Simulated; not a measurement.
# Simulated STM of Pt(111)-(√3×√3)R30°-C, hcp site, part 2 of 3

Aim: Tersoff-Hamann images and vacuum spectra of Pt(111)-(√3×√3)R30°-C, hcp site.

Plane-wave DFT, PBE, built-in PAW (the session's first sound run).

So far. Step 2 (Relaxation): The work function of the upper face is 5.75 eV.

### Step 3. Images and spectra

This step: plane-wave DFT, PBE, built-in PAW; Tersoff-Hamann images.

In the Tersoff-Hamann model the current follows the density of the states between the Fermi level and the bias, at the tip's place. That density is a faint tail, so the mesh is dense, empty bands are added and converged tightly, and narrow windows give the spectrum.

Input file input.yaml:

```yaml
crystal:
  lattice:
    - [4.8009998959, 0.0, 0.0]
    - [2.4004999479, 4.1577878734, 0.0]
    - [0.0, 0.0, 25.243292953]
  atoms:
    - { symbol: Pt, position: [-1.7e-09, 0.0, 0.3367231057] }
    - { symbol: Pt, position: [0.333333335, 0.3333333317, 0.3367231057] }
    - { symbol: Pt, position: [0.6666666667, 0.6666666683, 0.3367231057] }
    - { symbol: Pt, position: [0.0, 0.6666666667, 0.4263791208] }
    - { symbol: Pt, position: [0.3333333333, 0.0, 0.4263791208] }
    - { symbol: Pt, position: [0.6666666667, 0.3333333333, 0.4263791208] }
    - { symbol: Pt, position: [0.0, 0.3333333333, 0.5199472668] }
    - { symbol: Pt, position: [0.3333333333, 0.6666666667, 0.5199472668] }
    - { symbol: Pt, position: [0.6666666667, 0.0, 0.5164085457] }
    - { symbol: Pt, position: [0.0044022117, 0.0, 0.6142825117] }
    - { symbol: Pt, position: [0.3289311216, 0.337735545, 0.6142825117] }
    - { symbol: Pt, position: [0.6666666667, 0.662264455, 0.6142825117] }
    - { symbol: C, position: [0.6666666667, 1.0, 0.6551550821] }
kpoints:
  mp_grid: { grid: [18, 18, 1] }
hamiltonian:
  xc: pbe
scf:
  occupations: { method: fermi_dirac, width: 0.05 }
  convergence: { dr2_threshold: 1.0e-09 }
  n_extra_bands: 26
efield:
  axis: 3
  dipole_correction: true
  ramp_position: 0.97
  ramp_width: 0.06
output:
  band_densities:
    - { e_range: [-0.1, 0] }
    - { e_range: [-0.5, 0] }
    - { e_range: [-1.0, 0] }
    - { e_range: [0, 0.1] }
    - { e_range: [0, 0.5] }
    - { e_range: [0, 1.0] }
    - { e_range: [-2.0, -1.8] }
    - { e_range: [-1.8, -1.6] }
    - { e_range: [-1.6, -1.4] }
    - { e_range: [-1.4, -1.2] }
    - { e_range: [-1.2, -1.0] }
    - { e_range: [-1.0, -0.8] }
    - { e_range: [-0.8, -0.6] }
    - { e_range: [-0.6, -0.4] }
    - { e_range: [-0.4, -0.2] }
    - { e_range: [-0.2, 0.0] }
    - { e_range: [0.0, 0.2] }
    - { e_range: [0.2, 0.4] }
    - { e_range: [0.4, 0.6] }
    - { e_range: [0.6, 0.8] }
    - { e_range: [0.8, 1.0] }
    - { e_range: [1.0, 1.2] }
    - { e_range: [1.2, 1.4] }
    - { e_range: [1.4, 1.6] }
    - { e_range: [1.6, 1.8] }
    - { e_range: [1.8, 2.0] }
  band_residual_tolerance: 0.0001
  dos: { projected: true, e_range: [-5, 4] }
  write_potential: true
  write_density: true
  volumetric_format: npy
```

The run is started by

```
$ dft run input.yaml --threads 4 --pin off --max-ram 6144MiB --backend cpu --events-out ev --progress --plain --runs-dir out
```

Numbers of over 12 decimals in the logs are rounded to 6 here.

What it wrote:

```text
[...]
Crystal: 13 atoms, lattice volume = 503.895 Å³
Basis set: ecut = 420 eV, 9757 PW (Γ)
Bands: 136, of which v1, the nominal top of the filled ones, is band 110 counted from 1 (109 counted from 0)
Symmetry: 6 space group operations
[...]
k-points: 37 of 324 (time reversal used)
[...]
SCF iter   1: F=—  HF=-150522.609515 eV  |F-HF|=—  |Δ(HF+E_count)|=         —  Δρ=8.98e-3  dr2=2.46e0  ethr=1.77e-3  p=-0.056 e·Å  D=-2.01e-2 V/Å  ΔV_dip=0.51 eV  dr2_dipole=3.19e-1  V_vac-E_F(+/−)=5.74/5.23 eV  ⟨swp⟩=7.6  Hψ=21585  notcnv=0  defer=316
[...]
SCF iter  13: F=-150522.535087 eV  HF=-150522.535087 eV  |F-HF|=2.62e-10  |Δ(HF+E_count)|=   2.24e-9  Δρ=1.96e-7  dr2=4.77e-10  ethr=1.00e-12  p=-0.004 e·Å  D=-1.27e-3 V/Å  ΔV_dip=0.03 eV  dr2_dipole=4.79e-15  V_vac-E_F(+/−)=5.75/5.72 eV  ⟨swp⟩=18.4  Hψ=20396  notcnv=0
SCF 1 converged in 13 iterations: F = -150522.535087 eV  dr2 = 4.77e-10
[...]
SCF converged after 13 iterations
Free energy (F): -150522.535087 eV
[...]
Internal energy: -150522.387996 eV  (E = F + TS)
E sigma→0 (E₀):  -150522.461542 eV
Entropy (-TS):   -0.147091 eV (-11.315 meV/atom)
Fermi energy:    4.922400 eV
Dipole field:    D = -0.001268 V/Å  (p = -0.003530 e·Å, saw-weighted, corrected)
Work function:   Φ+ = 5.7538 eV   Φ− = 5.7218 eV
[...]
--- Band table (eV; the first three rows and the last of 37) ---
  k-point 0: bands = [... 106 lower, 4.5392, 4.5463, 4.6446, 4.6446, 4.8373, 4.8373, 4.9943, 6.2478, ... 22 higher]
  k-point 1: bands = [... 106 lower, 4.5247, 4.5684, 4.5707, 4.7196, 4.7360, 4.8406, 5.3312, 6.1932, ... 22 higher]
  k-point 2: bands = [... 106 lower, 4.5156, 4.5392, 4.6394, 4.8206, 4.8567, 4.9068, 5.7037, 6.1284, ... 22 higher]
  k-point 36: bands = [... 106 lower, 4.2638, 4.3009, 4.4927, 4.4927, 4.4961, 4.6042, 4.9044, 4.9156, ... 22 higher]
--- Band densities, each state counted as filled ---
  window                                       electrons  max residual (eV)  cut levels
  e_range: [-0.1, 0]                            2.290123             3.8e-6           0
  e_range: [-0.5, 0]                           11.154321             3.8e-6           0
  e_range: [-1, 0]                             18.783951             3.8e-6           0
  e_range: [0, 0.1]                             1.228395             1.1e-5           0
  e_range: [0, 0.5]                             5.901235             2.9e-5           0
  e_range: [0, 1]                               8.493827             2.9e-5           0
  e_range: [-2, -1.8]                           1.790123             1.9e-6           0
  e_range: [-1.8, -1.6]                         4.487654             2.1e-6           0
  e_range: [-1.6, -1.4]                         3.487654             2.0e-6           0
  e_range: [-1.4, -1.2]                         4.234568             2.2e-6           0
  e_range: [-1.2, -1]                           3.469136             2.3e-6           0
  e_range: [-1, -0.8]                           2.635802             2.2e-6           0
  e_range: [-0.8, -0.6]                         3.086420             2.4e-6           0
  e_range: [-0.6, -0.4]                         3.654321             2.3e-6           0
  e_range: [-0.4, -0.2]                         4.802469             2.4e-6           0
  e_range: [-0.2, 0]                            4.604938             3.8e-6           0
  e_range: [0, 0.2]                             2.783951             1.6e-5           0
  e_range: [0.2, 0.4]                           2.561728             1.8e-5           0
  e_range: [0.4, 0.6]                           1.018519             2.9e-5           0
  e_range: [0.6, 0.8]                           1.129630             1.7e-5           0
  e_range: [0.8, 1]                             1.000000             1.5e-5           0
  e_range: [1, 1.2]                             0.919753             1.5e-5           0
  e_range: [1.2, 1.4]                           0.901235             2.0e-5           0
  e_range: [1.4, 1.6]                           1.203704             1.8e-5           0
  e_range: [1.6, 1.8]                           0.777778             1.6e-5           0
  e_range: [1.8, 2]                             0.666667             2.1e-5           0
```

The job ended after 3.5 min (4 threads of Arm Neoverse N1, shared host; peak memory 3.4 GiB; 14 min of CPU time).

In the SCF lines HF is the Harris–Foulkes energy and dr2 the Hartree energy of the density residual, in eV; the loop may stop once dr2 is under the threshold and the program's other checks hold. Hψ counts applications of the Hamiltonian.

Numbers from this step:

```yaml
energy_at_zero_smearing: -150522.4615 eV
work_function_upper_face: 5.754 eV
work_function_lower_face: 5.722 eV
dipole_along_the_normal: -0.003530 e·Å
decay_constant_at_minus_0p1_v: 1.403 Å⁻¹
decay_constant_at_minus_0p5_v: 1.397 Å⁻¹
decay_constant_at_minus_1_v: 1.415 Å⁻¹
decay_constant_at_plus_0p1_v: 1.325 Å⁻¹
decay_constant_at_plus_0p5_v: 1.393 Å⁻¹
decay_constant_at_plus_1_v: 1.342 Å⁻¹
step_between_the_vacuum_levels: 0.03200 eV
```

Tip height over the top atom over a1 and a2. Constant current at the density 1.636e-06 e/Å^3, sample bias +0.1 V.

Ten even steps from '_' (2.65 Å) to '@' (3.34 Å):
```
++--::......--==**##%%@@@@@@@@%%##**
++--::..__..::--++**##%%@@@@@@%%##**
++==::..____..::==++**##%%%%%%%%##**
++==::..______..::==++**##########**
==--::..________..::--++++********++
==--::..__________..::--==++++++++==
--::....____________..::::----====--
::......______________....::::::::::
....................................
______....::::::::::::......________
______..::::----====----::....______
______..::--==++++++++====--::..____
______..::--++++********++==--::..__
______..::==++**##########**++==::..
..____..::==++**##%%%%%%%%##**++==::
::..__..::--++**##%%@@@@@@%%##**++--
--::......--==**##%%@@@@@@@@%%##**++
==::......::==++##%%@@@@@@@@@@%%##++
```
Columns: a1 from 0 to 0.944; rows upwards: a2 from 0 to 0.944.

Tip height over the top atom over a1 and a2. Constant current at the density 1.052e-05 e/Å^3, sample bias +0.5 V.

Values in Å, 12 rows by 16 columns, each cell a mean:
```
3.00 2.89 2.81 2.76 2.77 2.82 2.93 3.05 3.17 3.25 3.30 3.32 3.31 3.27 3.21 3.12
3.02 2.91 2.83 2.77 2.75 2.77 2.84 2.95 3.07 3.16 3.23 3.26 3.27 3.25 3.20 3.12
2.99 2.90 2.82 2.77 2.73 2.73 2.76 2.82 2.92 3.01 3.09 3.14 3.17 3.17 3.14 3.08
2.94 2.87 2.80 2.76 2.73 2.72 2.73 2.76 2.81 2.88 2.95 3.01 3.05 3.06 3.04 3.00
2.84 2.80 2.77 2.75 2.74 2.73 2.73 2.73 2.75 2.78 2.82 2.85 2.89 2.90 2.90 2.88
2.78 2.76 2.76 2.76 2.77 2.77 2.77 2.76 2.76 2.76 2.76 2.78 2.79 2.80 2.81 2.80
2.73 2.74 2.76 2.79 2.82 2.85 2.87 2.88 2.86 2.84 2.80 2.78 2.76 2.75 2.74 2.74
2.72 2.73 2.76 2.81 2.86 2.92 2.97 2.99 2.99 2.97 2.92 2.87 2.81 2.77 2.74 2.72
2.73 2.73 2.75 2.81 2.89 2.98 3.06 3.11 3.14 3.14 3.11 3.05 2.97 2.89 2.81 2.76
2.77 2.74 2.75 2.80 2.89 3.00 3.09 3.17 3.22 3.24 3.22 3.18 3.11 3.02 2.93 2.84
2.85 2.78 2.76 2.78 2.85 2.96 3.08 3.18 3.26 3.30 3.31 3.29 3.24 3.17 3.07 2.96
2.93 2.83 2.78 2.76 2.81 2.91 3.03 3.15 3.25 3.31 3.33 3.33 3.30 3.24 3.16 3.05
```
Columns: a1 from 0 to 0.944; rows upwards: a2 from 0 to 0.944.

Tip height over the top atom over a1 and a2. Constant current at the density 3.001e-05 e/Å^3, sample bias +1 V.

Ten even steps from '0' (2.72 Å) to '9' (3.34 Å):
```
421001245789999876
431000134678999876
532100013567888876
432100012346777765
431100001234566655
321000000112344544
211000000001223333
110000000000111221
000000111000000111
000011122111000000
000012233332110000
000112344544321000
000123456665543110
000123467777654321
100013567888876532
100013467899987643
210012457899998764
321001356899999875
```
Columns: a1 from 0 to 0.944; rows upwards: a2 from 0 to 0.944.

Tip height over the top atom over a1 and a2. Constant current at the density 2.025e-05 e/Å^3, sample bias -1 V.

Values in Å, 12 rows by 16 columns, each cell a mean:
```
3.01 2.91 2.83 2.78 2.78 2.84 2.94 3.06 3.17 3.24 3.28 3.30 3.29 3.26 3.20 3.12
3.03 2.93 2.84 2.77 2.75 2.77 2.85 2.96 3.07 3.16 3.22 3.25 3.26 3.24 3.19 3.13
3.00 2.92 2.83 2.76 2.72 2.71 2.75 2.83 2.93 3.02 3.09 3.14 3.16 3.16 3.14 3.08
2.95 2.88 2.81 2.75 2.71 2.69 2.70 2.75 2.83 2.90 2.97 3.03 3.06 3.07 3.05 3.01
2.86 2.82 2.78 2.75 2.73 2.71 2.70 2.71 2.74 2.79 2.84 2.88 2.91 2.92 2.92 2.90
2.79 2.78 2.77 2.77 2.77 2.77 2.77 2.76 2.76 2.76 2.78 2.79 2.81 2.82 2.81 2.80
2.71 2.73 2.76 2.80 2.84 2.87 2.89 2.89 2.88 2.85 2.82 2.79 2.77 2.75 2.73 2.72
2.69 2.71 2.76 2.82 2.89 2.94 2.99 3.01 3.01 2.98 2.94 2.89 2.83 2.77 2.73 2.70
2.71 2.70 2.75 2.82 2.91 3.00 3.07 3.12 3.14 3.14 3.11 3.06 2.99 2.90 2.82 2.75
2.77 2.73 2.74 2.81 2.90 3.01 3.10 3.17 3.21 3.23 3.21 3.18 3.11 3.03 2.94 2.85
2.87 2.80 2.76 2.79 2.87 2.98 3.09 3.18 3.25 3.29 3.29 3.28 3.23 3.17 3.08 2.98
2.95 2.86 2.79 2.78 2.83 2.93 3.04 3.15 3.24 3.29 3.31 3.31 3.28 3.23 3.16 3.06
```
Columns: a1 from 0 to 0.944; rows upwards: a2 from 0 to 0.944.

Density over a1 and a2. Constant height 4.5 Å over the top atom, sample bias +1 V.

Ten even steps from '_' (3.51 × 1e-7 e/Å³) to '@' (9.86 × 1e-7 e/Å³):
```
--....____....--==**##%%@@@@%%##**==
--::..______..::--==**##%%%%%%##**++
--::..________..::--++**########**==
--::..__________..::--==++******++==
--::..____________..::--====++====--
::....______________....::----------
......________________......::::::::
....______________________..........
____________________________________
__________..............____________
________......::::::::......________
________....::----------::....______
________..::--====++====----::..____
________..::--==++******++==--::..__
________..::--++**########**==--::..
..______..::--==**##%%%%%%##**++--::
....____....--==**##%%@@@@%%##**==--
::..______..::--++##%%@@@@@@%%##++==
```
Columns: a1 from 0 to 0.944; rows upwards: a2 from 0 to 0.944.

The local density of states 4 A over the top atom by energy, zero at the Fermi level; values in e/(Å³ eV):

| energy (eV) | mean over the cell | over C (atom 13) | over Pt (atom 10) |
| --- | --- | --- | --- |
| -1.90 | 3.0e-7 | 6.4e-7 | 2.9e-7 |
| -1.70 | 1.0e-6 | 2.0e-6 | 9.8e-7 |
| -1.50 | 6.9e-7 | 1.1e-6 | 6.9e-7 |
| -1.30 | 6.6e-7 | 8.7e-7 | 6.8e-7 |
| -1.10 | 1.0e-6 | 1.9e-6 | 1.0e-6 |
| -0.90 | 7.2e-7 | 1.4e-6 | 7.2e-7 |
| -0.70 | 6.9e-7 | 1.5e-6 | 6.9e-7 |
| -0.50 | 1.2e-6 | 1.8e-6 | 1.2e-6 |
| -0.30 | 2.1e-6 | 4.9e-6 | 2.0e-6 |
| -0.10 | 1.3e-6 | 2.9e-6 | 1.3e-6 |
| -0.05 | 1.0e-6 | 2.1e-6 | 9.9e-7 |
| 0.05 | 1.1e-6 | 2.3e-6 | 1.1e-6 |
| 0.10 | 1.4e-6 | 3.3e-6 | 1.3e-6 |
| 0.30 | 1.3e-6 | 2.2e-6 | 1.3e-6 |
| 0.50 | 1.4e-6 | 4.0e-6 | 1.3e-6 |
| 0.70 | 3.5e-6 | 5.6e-6 | 3.4e-6 |
| 0.90 | 2.5e-6 | 5.9e-6 | 2.4e-6 |
| 1.10 | 3.5e-6 | 8.4e-6 | 3.3e-6 |
| 1.30 | 2.3e-6 | 3.9e-6 | 2.3e-6 |
| 1.50 | 1.9e-6 | 2.4e-6 | 2.0e-6 |
| 1.70 | 2.9e-6 | 6.1e-6 | 2.9e-6 |
| 1.90 | 3.7e-6 | 9.5e-6 | 3.5e-6 |

States from -1 to 0 eV. Table of planar mean of the window's density by height over the top atom:

| height over the top atom (Å) | planar mean of the window's density (e/Å³) |
| --- | --- |
| 1.50 | 0.00132 |
| 1.75 | 6.6e-4 |
| 2.00 | 3.3e-4 |
| 2.25 | 1.7e-4 |
| 2.50 | 8.3e-5 |
| 2.75 | 4.1e-5 |
| 3.00 | 2.0e-5 |
| 3.25 | 1.0e-5 |
| 3.50 | 4.9e-6 |
| 3.75 | 2.4e-6 |
| 4.00 | 1.2e-6 |
| 4.25 | 5.9e-7 |
| 4.50 | 2.9e-7 |
| 4.75 | 1.4e-7 |
| 5.00 | 7.1e-8 |
| 5.25 | 3.5e-8 |
| 5.50 | 1.8e-8 |
| 5.75 | 8.7e-9 |
| 6.00 | 4.4e-9 |
| 6.25 | 2.2e-9 |
| 6.50 | 1.1e-9 |
| 6.75 | 5.5e-10 |
| 7.00 | 2.8e-10 |

Projected DOS per atom over height of the atomic layer and energy from the Fermi level. Layers: Pt3 Pt3 Pt3 Pt3 C from below.

Values in states/eV, 22 rows by 5 columns, each cell a mean:
```
0.09 0.10 0.11 0.13 0.15
0.18 0.18 0.16 0.23 0.43
0.20 0.24 0.20 0.32 0.60
0.20 0.20 0.20 0.27 0.64
0.29 0.31 0.24 0.20 0.55
0.22 0.20 0.23 0.35 0.78
0.29 0.24 0.30 0.40 0.83
0.31 0.26 0.27 0.41 0.69
0.65 0.43 0.50 0.34 0.41
1.55 1.90 1.45 0.60 0.36
2.17 1.97 1.83 1.06 0.40
1.51 1.24 1.29 1.04 0.28
1.74 1.17 1.31 1.58 0.25
1.84 1.20 1.57 1.39 0.29
1.53 0.90 1.47 1.26 0.29
1.62 1.00 1.09 1.67 0.30
2.09 1.42 1.48 1.50 0.32
2.27 1.83 1.72 1.54 0.28
1.92 1.82 1.75 1.97 0.44
1.03 1.56 1.64 1.47 0.27
0.98 1.27 1.50 1.27 0.40
1.03 1.03 1.21 1.23 0.50
```
Columns: height of the atomic layer (Å) from 8.5 to 16.5 (not evenly spaced); rows upwards: energy from the Fermi level (eV) from -4.97 to 3.92.

Band density in the ca plane at fractional y = 0.000, with atoms of Pt and C within 0.2 Å of it.

Values in units of 1e-2 Å⁻³, 7 rows by 16 columns, each cell a mean:
```
7.2 2.7 0.1 0.1 0.3 0.7 0.2 2.9 0.5 0.1 0.0 0.0 0.0 0.0 0.0 0.0
1.0 0.4 0.1 0.1 2.8 5.6 0.6 0.5 0.4 0.4 0.0 0.0 0.0 0.0 0.0 0.0
0.2 0.1 0.2 0.2 4.4 6.5 0.8 0.1 0.5 0.7 0.0 0.0 0.0 0.0 0.0 0.0
0.2 0.2 3.1 4.4 1.2 1.8 0.2 0.1 0.1 0.1 0.0 0.0 0.0 0.0 0.0 0.0
0.1 0.2 7.0 6.0 0.2 0.1 0.0 0.1 0.0 0.0 0.0 0.0 0.0 0.0 0.0 0.0
2.0 0.9 5.4 2.8 0.1 0.1 0.1 1.0 0.7 0.0 0.0 0.0 0.0 0.0 0.0 0.0
7.7 3.1 0.3 0.2 0.1 0.1 0.2 2.2 0.9 0.0 0.0 0.0 0.0 0.0 0.0 0.0
```
Columns run along c (16.0 Å, from fractional 0.32 to 0.95 of the cell), rows up along a (4.8 Å). Atoms in or near the plane, at fractional coordinates: Pt at (0.34, 0.00), Pt at (0.43, 0.33), Pt at (0.52, 0.67), Pt at (0.61, 0.00), C at (0.66, 0.67).

Band density in the ca plane at fractional y = 0.000, with atoms of Pt and C within 0.2 Å of it.

Ten steps, logarithmic in the rise over the least value, from '0' (0.00 Å⁻³) to '9' (0.49 Å⁻³), each cell a mean:
```
99996211110012221136876421000000000000000000
78874112210245654225764322110000000000000000
45542012211478886423443344310000000000000000
22211011112699998521123466421000000000000000
22110011112699998520013466421000000000000000
22211244542478887420112345320000000000000000
22211477885246654210111122210000000000000000
11112589996212321100110001000000000000000000
11112589986211110000111000000000000000000000
33322599986211111111233210000000000000000000
67652478764111221123566421000000000000000000
88885234432011211135687531000000000000000000
99997201110001111146776531000000000000000000
```
Columns run along c (16.0 Å, from fractional 0.32 to 0.95 of the cell), rows up along a (4.8 Å). Atoms in or near the plane, at fractional coordinates: Pt at (0.34, 0.00), Pt at (0.43, 0.33), Pt at (0.52, 0.67), Pt at (0.61, 0.00), C at (0.66, 0.67).

Band density in the ca plane at fractional y = 0.000, with atoms of Pt and C within 0.2 Å of it.

Values in Å⁻³, 7 rows by 16 columns, each cell a mean:
```
0.46 0.25 0.01 0.01 0.03 0.06 0.03 0.30 0.07 0.01 0.00 0.00 0.00 0.00 0.00 0.00
0.07 0.03 0.01 0.01 0.26 0.41 0.05 0.05 0.05 0.06 0.00 0.00 0.00 0.00 0.00 0.00
0.02 0.01 0.02 0.01 0.36 0.54 0.07 0.01 0.07 0.10 0.00 0.00 0.00 0.00 0.00 0.00
0.02 0.02 0.23 0.20 0.08 0.16 0.02 0.01 0.01 0.02 0.00 0.00 0.00 0.00 0.00 0.00
0.01 0.02 0.45 0.38 0.01 0.01 0.00 0.01 0.01 0.00 0.00 0.00 0.00 0.00 0.00 0.00
0.15 0.05 0.26 0.22 0.01 0.02 0.01 0.10 0.07 0.00 0.00 0.00 0.00 0.00 0.00 0.00
0.60 0.31 0.02 0.02 0.01 0.01 0.04 0.27 0.16 0.01 0.00 0.00 0.00 0.00 0.00 0.00
```
Columns run along c (16.0 Å, from fractional 0.32 to 0.95 of the cell), rows up along a (4.8 Å). Atoms in or near the plane, at fractional coordinates: Pt at (0.34, 0.00), Pt at (0.43, 0.33), Pt at (0.52, 0.67), Pt at (0.61, 0.00), C at (0.66, 0.67).

By hand: a state at energy E under a flat barrier decays with κ = 0.512 √(barrier in eV) Å⁻¹. For the window at +0.1 V the mean barrier is 5.75 − (+0.05) = 5.70 eV, so κ = 1.22 Å⁻¹ for states at the zone centre; the fit gives 1.33 Å⁻¹. It is larger, as for states with momentum along the surface, which decay faster.

Over the biases and setpoints the corrugation runs from 0.34 to 0.72 Å.

[end of part 2 of 3]

[Logs are printed without paths, hosts, clocks, repeated set-up lines and the standing remarks that a program may print on its own settings, such as how far it seeks lower states.]

[Hosts, paths, dates, database ids (printed as entryN), source tags and the programs' standing remarks are cut or masked in the printed files.]
